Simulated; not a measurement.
# Simulated STM of Mg(0001)-(2x2)-Gd, hcp site, part 2 of 3

Aim: Tersoff-Hamann images and vacuum spectra of Mg(0001)-(2x2)-Gd, hcp site.

Plane-wave DFT, PBE-D3(BJ), built-in PAW (the session's first sound run).

So far, work function, upper face (eV): step 2 (relaxation) 2.55; step 3 (band densities for the images) 2.50.

## 4. Another functional: hamiltonian.xc = "r2scan"

This step: plane-wave DFT, r2SCAN, built-in PAW; Tersoff-Hamann images, but for the change named below.

The geometry is kept and the functional is r2SCAN; other changes against the main runs: but for the change named below files, cutoff 420 → 500 and no dispersion term, which doesn't act on the electrons.

input.yaml

```yaml
crystal:
  lattice:
    - [6.42, 0.0, 0.0]
    - [3.21, 5.5598830923, 0.0]
    - [0.0, 0.0, 27.7137742284]
  atoms:
    - { symbol: Mg, position: [0.3333333333, 0.3333333333, 0.3067066914] }
    - { symbol: Mg, position: [0.3333333333, 0.8333333333, 0.3067066914] }
    - { symbol: Mg, position: [0.8333333333, 0.3333333333, 0.3067066914] }
    - { symbol: Mg, position: [0.8333333333, 0.8333333333, 0.3067066914] }
    - { symbol: Mg, position: [0.0, 0.0, 0.4007581179] }
    - { symbol: Mg, position: [0.0, 0.5, 0.4007581179] }
    - { symbol: Mg, position: [0.5, 0.0, 0.4007581179] }
    - { symbol: Mg, position: [0.5, 0.5, 0.4007581179] }
    - { symbol: Mg, position: [0.3333333333, 0.3333333333, 0.4926511725] }
    - { symbol: Mg, position: [0.3288079721, 0.8355960139, 0.4944374043] }
    - { symbol: Mg, position: [0.8355960139, 0.3288079721, 0.4944374043] }
    - { symbol: Mg, position: [0.8355960139, 0.8355960139, 0.4944374043] }
    - { symbol: Mg, position: [0.0, 0.0, 0.6035553437] }
    - { symbol: Mg, position: [-0.0030738278, 0.5015369139, 0.5840390711] }
    - { symbol: Mg, position: [0.5015369139, -0.0030738278, 0.5840390711] }
    - { symbol: Mg, position: [0.5015369139, 0.5015369139, 0.5840390711] }
    - { symbol: Gd, position: [0.3333333333, 0.3333333333, 0.6777701271], spin: 7.0 }
magnetization:
  spin_polarized: true
kpoints:
  mp_grid: { grid: [12, 12, 1] }
hamiltonian:
  xc: r2scan
scf:
  occupations: { method: fermi_dirac, width: 0.05 }
  convergence: { dr2_threshold: 1.0e-09 }
  n_extra_bands: 33
efield:
  axis: 3
  dipole_correction: true
  ramp_position: 0.97
  ramp_width: 0.06
output:
  band_densities: [{ e_range: [-0.4, 0] }, { e_range: [0, 0.4] }]
  write_potential: true
  write_density: true
  volumetric_format: npy
```

On the command line:

```sh
> dft run input.yaml --threads 4 --pin off --max-ram 12288MiB --backend cpu --events-out ev --progress --plain --runs-dir out
```

Wall time 10 min (4 threads of Arm Neoverse V2, shared host); peak memory 8.8 GiB; 39 min of CPU time.

Numbers from this step:

```
energy at zero smearing        : -40164.2121 eV
total moment                   : 8.866 μB
work function, upper face      : 2.564 eV
work function, lower face      : 3.817 eV
dipole along the normal        : 0.2472 e·Å
decay constant at -0.4 V       : 0.8160 Å⁻¹
decay constant at +0.4 V       : 0.7796 Å⁻¹
step between the vacuum levels : -1.253 eV
```

Tip height over the top atom over a1 and a2. Constant current at the density 1.799e-04 e/Å^3, sample bias -0.4 V.

Ten even steps from '_' (3.03 Å) to '@' (3.71 Å):
```
++++++++++************++++++++************++++++
++++++++++++++++++++++==========++++++++++++++++
********++++++++========--------========++++++++
************++++====----::::::::::----====++++**
****####******++====--::::........::::--====++**
**##########****++==--::::..______..::::--==++**
**####%%%%####****++==--::..________..::--==++**
####%%%%%%%%%%####**++==::..__________..::==++**
####%%%%@@@@%%%%####**==--::..________..::--==**
**##%%@@@@@@@@@@%%##**++==--::..______..::--==++
**##%%@@@@@@@@@@@@%%##**++==--::........::--==++
**##%%@@@@@@@@@@@@@@%%##**++==--::::::::::--==++
**##%%@@@@@@@@@@@@@@@@%%##**++====--::::--====++
**##%%@@@@@@@@@@@@@@@@@@%%##****++==------==++**
####%%@@@@@@@@@@@@@@@@@@@@%%####**++========++**
####%%@@@@@@@@@@@@@@@@@@@@@@%%####**++======++**
**##%%@@@@@@@@@@@@@@@@@@@@@@@@%%##****++++++++**
**##%%%%@@@@@@@@@@@@@@@@@@@@@@%%%%##****++++++**
**####%%@@@@@@@@@@@@@@@@@@@@@@@@%%####****++++**
****##%%%%@@@@@@@@@@@@@@@@@@@@@@%%%%##****++++++
****####%%%%%%@@@@@@@@@@@@@@@@%%%%%%####****++++
++****######%%%%%%%%%%%%%%%%%%%%%%######****++++
++++******############################******++++
++++++**********####**********####**********++++
```
Columns: a1 from 0 to 0.958; rows upwards: a2 from 0 to 0.958.

Tip height over the top atom over a1 and a2. Constant current at the density 2.440e-04 e/Å^3, sample bias -0.4 V, tip polarisation 0.4 along the up spin.

Values in Å, 12 rows by 16 columns, each cell a mean:
```
3.43 3.43 3.44 3.44 3.44 3.43 3.42 3.41 3.40 3.40 3.41 3.42 3.43 3.44 3.44 3.43
3.46 3.47 3.46 3.45 3.41 3.38 3.33 3.29 3.26 3.24 3.26 3.29 3.33 3.37 3.41 3.44
3.50 3.53 3.53 3.51 3.46 3.41 3.32 3.25 3.17 3.12 3.11 3.15 3.22 3.29 3.38 3.44
3.52 3.57 3.60 3.60 3.56 3.50 3.40 3.31 3.19 3.10 3.05 3.06 3.13 3.22 3.34 3.43
3.52 3.59 3.64 3.65 3.64 3.60 3.51 3.43 3.30 3.20 3.10 3.07 3.10 3.18 3.31 3.42
3.52 3.59 3.65 3.68 3.68 3.66 3.61 3.54 3.44 3.34 3.23 3.17 3.16 3.20 3.31 3.41
3.52 3.59 3.65 3.68 3.69 3.69 3.67 3.63 3.56 3.49 3.39 3.31 3.26 3.27 3.34 3.42
3.53 3.59 3.65 3.68 3.69 3.69 3.69 3.68 3.64 3.60 3.52 3.44 3.37 3.35 3.38 3.44
3.52 3.58 3.64 3.67 3.69 3.69 3.69 3.69 3.68 3.66 3.60 3.54 3.46 3.42 3.41 3.45
3.49 3.55 3.61 3.65 3.67 3.67 3.67 3.67 3.67 3.67 3.64 3.59 3.52 3.47 3.43 3.44
3.45 3.49 3.55 3.58 3.61 3.62 3.62 3.62 3.62 3.62 3.61 3.59 3.54 3.49 3.45 3.43
3.43 3.44 3.47 3.50 3.53 3.53 3.53 3.53 3.53 3.53 3.54 3.53 3.51 3.48 3.45 3.43
```
Columns: a1 from 0 to 0.958; rows upwards: a2 from 0 to 0.958.

Tip height over the top atom over a1 and a2. Constant current at the density 3.257e-04 e/Å^3, sample bias +0.4 V.

Ten even steps from '_' (2.81 Å) to '@' (3.92 Å):
```
______..::::--==++++++********++++++==--::::..__
______....::----====++++++++++++++====----::....
........::::::----====================----::::::
::::::::::::------------==========------------::
------------------------------------------------
======++============----------------------======
++++++++++++++++++====--------------------====++
++**************++++++====------::------====++++
****############****++++====------------====++++
**####%%%%%%%%%%####****++====----------====++**
**##%%%%%%%%%%%%%%%%##****++====--------====++**
####%%%%%%@@@@@@%%%%%%####**++====------====++**
**##%%%%@@@@@@@@@@@@%%%%##****++==--------==++**
**##%%%%@@@@@@@@@@@@@@%%%%##**++++==------==++++
**##%%%%@@@@@@@@@@@@@@@@%%%%##**++====----====++
++**##%%%%@@@@@@@@@@@@@@%%%%##**++++==------==++
++**##%%%%@@@@@@@@@@@@@@@@%%%%##**++==--------==
==++**##%%%%@@@@@@@@@@@@@@%%%%##**++==----::----
--==++**##%%%%@@@@@@@@@@@@%%%%##**++==--::::::::
::--==++**##%%%%%%@@@@@@%%%%%%##**++==--::::..::
..::--++++**##%%%%%%%%%%%%%%%%##**++++--::......
__..::--==++**####%%%%%%%%%%####**++==--::..____
____..::--==++****############****++==--::..____
______..::--==++++******##******++++==--::..____
```
Columns: a1 from 0 to 0.958; rows upwards: a2 from 0 to 0.958.

Tip height over the top atom over a1 and a2. Constant current at the density 4.283e-04 e/Å^3, sample bias +0.4 V, tip polarisation 0.4 along the up spin.

Ten even steps from '0' (2.75 Å) to '9' (3.93 Å):
```
000123345566666655433210
101112334455555554433211
211222333444455444433322
333333333344444444433333
444444333333333333333333
455555444443333333334444
556666555444333333334445
666666666554433333334455
677777777665443333334456
677888887766554333334556
778888888877655433334556
778899999887765443334456
778899999988776544334456
678899999998876654434456
678899999999887654433445
677899999999987765433345
567889999999988765433334
456788999999988765433333
456678899999988766543223
345667889999988766543212
234566788888888766543211
113456677888887766543110
001345567777777765543100
001234456667776665443210
```
Columns: a1 from 0 to 0.958; rows upwards: a2 from 0 to 0.958.

Site moment by atom:

| atom | site moment (μB) |
| --- | --- |
| Mg1 | 0.00 |
| Mg2 | 0.00 |
| Mg3 | 0.00 |
| Mg4 | 0.00 |
| Mg5 | 0.00 |
| Mg6 | 0.00 |
| Mg7 | 0.00 |
| Mg8 | 0.00 |
| Mg9 | 0.00 |
| Mg10 | 0.00 |
| Mg11 | 0.00 |
| Mg12 | 0.00 |
| Mg13 | -0.03 |
| Mg14 | 0.05 |
| Mg15 | 0.05 |
| Mg16 | 0.05 |
| Gd17 | 7.78 |

The work function comes to 2.56 eV, +0.06 eV from the first level.

## 5. Another functional: hamiltonian.xc = "rpbe"

This step: plane-wave DFT, RPBE, built-in PAW; Tersoff-Hamann images, but for the change named below.

The geometry is kept and the functional is RPBE; other changes against the main runs: but for the change named below files and no dispersion term, which doesn't act on the electrons.

Changes to input.yaml since step 4:

```diff
@@ -28,3 +28,3 @@
 hamiltonian:
-  xc: r2scan
+  xc: rpbe
 scf:
```

Run time: 8 min. Hardware: 4 threads; peak memory 5.8 GiB; 31 min of CPU time.

This step gave:

- energy at zero smearing: -40165.4259 eV
- total moment: 7.717 μB
- work function, upper face: 2.391 eV
- work function, lower face: 3.646 eV
- dipole along the normal: 0.2474 e·Å
- decay constant at -0.4 V: 0.6983 Å⁻¹
- decay constant at +0.4 V: 0.6789 Å⁻¹
- step between the vacuum levels: -1.254 eV

Tip height over the top atom over a1 and a2. Constant current at the density 2.214e-04 e/Å^3, sample bias -0.4 V.

Ten even steps from '0' (2.76 Å) to '9' (3.92 Å):
```
33344455566666655544433
33334444455555554444433
44444444444444444444444
44444443333333333333444
55555444332221122233444
55555554432211011223445
56666665443210000123445
66777766554321000123455
67777777665431000013456
67788888776543110113456
67888988877654321123456
67889999987765432223456
67889999998776543223456
67889999999877654333456
67889999999987654433445
66789999999988765443445
56788999999988766544445
56678899999998776544444
45677889999988776554444
44567788888888776554434
44456677888887776554433
34445666777777766554433
33444556666666665554433
```
Columns: a1 from 0 to 0.978; rows upwards: a2 from 0 to 0.978.

Tip height over the top atom over a1 and a2. Constant current at the density 2.891e-04 e/Å^3, sample bias -0.4 V, tip polarisation 0.4 along the up spin.

Ten even steps from '0' (2.79 Å) to '9' (3.90 Å):
```
33444555566666655554443
44444444555555555444444
44444444444444444444444
44444443333333333333444
55555544332221122233445
55666554432211011223445
56666665543210000123455
66777776554321000123455
67778877665431000013456
67788888776543110113456
67888998877654321123456
67889999987765432223456
67889999998776543223456
67889999999877654333456
67889999999987655433455
66789999999988765443445
56788999999998776544445
56678899999998876554445
45677889999988876654444
45567788888888776654444
44556677888887776654444
34455666777777766554443
33444556666666665554443
```
Columns: a1 from 0 to 0.978; rows upwards: a2 from 0 to 0.978.

Tip height over the top atom over a1 and a2. Constant current at the density 7.168e-04 e/Å^3, sample bias +0.4 V.

Ten even steps from '_' (2.84 Å) to '@' (3.98 Å):
```
......::::--====++++++++++++++++====--::::....
......::::::----==================----::::::..
::::::::::::::::--------------------::::::::::
::::::::::::::::::::::::::::::::::::::::::::::
--------------::::::::............::::::::----
==============----::::....______....::::----==
==++++++++++++====--::....________....::--====
++************++++==--::..__________..::--==++
++**##########****++==--::..________..::--==++
****####%%%%%%####**++==--::..______..::--==++
**####%%%%%%%%%%%%##**++==--::........::--==++
**##%%%%@@@@@@@@%%%%##**++==--::......::--==++
**##%%%%@@@@@@@@@@@@%%##**++==--::::::::--==++
**####%%@@@@@@@@@@@@@@%%##**++==--::::::--==++
++**##%%@@@@@@@@@@@@@@%%%%##**++==--::::--==++
++**##%%%%@@@@@@@@@@@@@@%%##**++==--::::::--==
==++**##%%@@@@@@@@@@@@@@%%%%##**++==--::::--==
--++**####%%@@@@@@@@@@@@%%%%##**++==--::::::--
--==++**####%%%%@@@@@@@@%%%%##**++==--::::::::
::--==++**####%%%%%%%%%%%%####**++==--::::::::
..::--==++****######%%%%######**++==--::::....
....::--==++++****########******++==--::::....
......::----==++++**********++++====--::::....
```
Columns: a1 from 0 to 0.978; rows upwards: a2 from 0 to 0.978.

Tip height over the top atom over a1 and a2. Constant current at the density 7.712e-04 e/Å^3, sample bias +0.4 V, tip polarisation 0.4 along the up spin.

Values in Å, 12 rows by 16 columns, each cell a mean:
```
3.00 3.02 3.08 3.16 3.25 3.34 3.40 3.45 3.46 3.45 3.41 3.34 3.25 3.16 3.07 3.02
3.11 3.11 3.12 3.12 3.13 3.15 3.18 3.20 3.21 3.21 3.20 3.18 3.15 3.13 3.12 3.11
3.28 3.30 3.30 3.28 3.23 3.17 3.11 3.04 3.00 2.98 2.98 3.00 3.05 3.11 3.19 3.24
3.43 3.49 3.52 3.51 3.46 3.37 3.27 3.12 3.00 2.88 2.84 2.88 2.98 3.11 3.26 3.36
3.54 3.63 3.69 3.70 3.68 3.61 3.51 3.35 3.19 3.00 2.88 2.86 2.95 3.11 3.30 3.45
3.60 3.71 3.80 3.84 3.84 3.80 3.72 3.59 3.44 3.24 3.07 2.96 2.98 3.12 3.32 3.48
3.60 3.73 3.84 3.91 3.94 3.92 3.88 3.77 3.65 3.47 3.29 3.12 3.05 3.12 3.29 3.46
3.54 3.69 3.82 3.91 3.97 3.98 3.96 3.89 3.79 3.64 3.47 3.29 3.15 3.13 3.24 3.40
3.42 3.58 3.74 3.85 3.93 3.97 3.97 3.93 3.86 3.73 3.59 3.41 3.24 3.14 3.17 3.29
3.26 3.42 3.59 3.72 3.82 3.89 3.91 3.90 3.85 3.76 3.64 3.48 3.31 3.17 3.10 3.16
3.10 3.22 3.39 3.53 3.65 3.74 3.78 3.80 3.77 3.71 3.62 3.48 3.33 3.18 3.06 3.04
3.00 3.05 3.17 3.30 3.42 3.52 3.59 3.62 3.62 3.59 3.52 3.42 3.30 3.17 3.05 3.00
```
Columns: a1 from 0 to 0.978; rows upwards: a2 from 0 to 0.978.

The work function comes to 2.39 eV, -0.11 eV from the first level.

## 6. A changed input

This step: plane-wave DFT, PBE-D3(BJ), built-in PAW; Tersoff-Hamann images.

A run with a changed input: it repeats the earlier run that gave the images with kpoints.mp_grid.grid from [12, 12, 1] to [3, 3, 1]; its output block differs too.

Changes to input.yaml since step 5:

```diff
@@ -26,5 +26,6 @@
 kpoints:
-  mp_grid: { grid: [12, 12, 1] }
+  mp_grid: { grid: [3, 3, 1] }
 hamiltonian:
-  xc: rpbe
+  xc: pbe
+  dispersion: d3bj
 scf:
```

It took 3.8 min on 4 threads; peak memory 2.9 GiB.

| quantity | this run | earlier run | difference |
| --- | --- | --- | --- |
| work function, upper face (eV) | 2.593 | 2.504 | 0.090 |
| work function, lower face (eV) | 3.620 | 3.703 | -0.083 |
| dipole along the normal (e·Å) | 0.2024 | 0.2365 | -0.034 |
| total moment (μB) | 9.003 | 7.633 | 1.4 |
| decay constant at -0.4 V (Å⁻¹) | 0.7843 | 0.7486 | 0.036 |
| corrugation at -0.4 V, setpoint from 3.5 Å (Å) | 1.195 | 1.035 | 0.16 |
| corrugation at -0.4 V, setpoint from 3.5 Å, polarised tip (Å) | 1.153 | 0.9820 | 0.17 |
| decay constant at +0.4 V (Å⁻¹) | 0.7904 | 0.7279 | 0.062 |
| corrugation at +0.4 V, setpoint from 3.5 Å (Å) | 1.160 | 0.9840 | 0.18 |

What moves beyond 0.01 in its unit (for the dipole 0.5 % and 5e-5 e·Å, for corrugations under 0.1 Å a tenth of their size): total moment (+1.37 μB), dipole along the normal (-0.0341 e·Å), corrugation at +0.4 V, setpoint from 3.5 Å (+0.176 Å), corrugation at -0.4 V, setpoint from 3.5 Å, polarised tip (+0.171 Å) and corrugation at -0.4 V, setpoint from 3.5 Å (+0.16 Å), among others.

The change shows in the results, which are not taken further.

[end of part 2 of 3]

[Logs are printed without paths, hosts, clocks, repeated set-up lines and the standing remarks that a program may print on its own settings, such as how far it seeks lower states.]

[Hosts, paths, dates, database ids (printed as entryN), source tags and the programs' standing remarks are cut or masked in the printed files.]
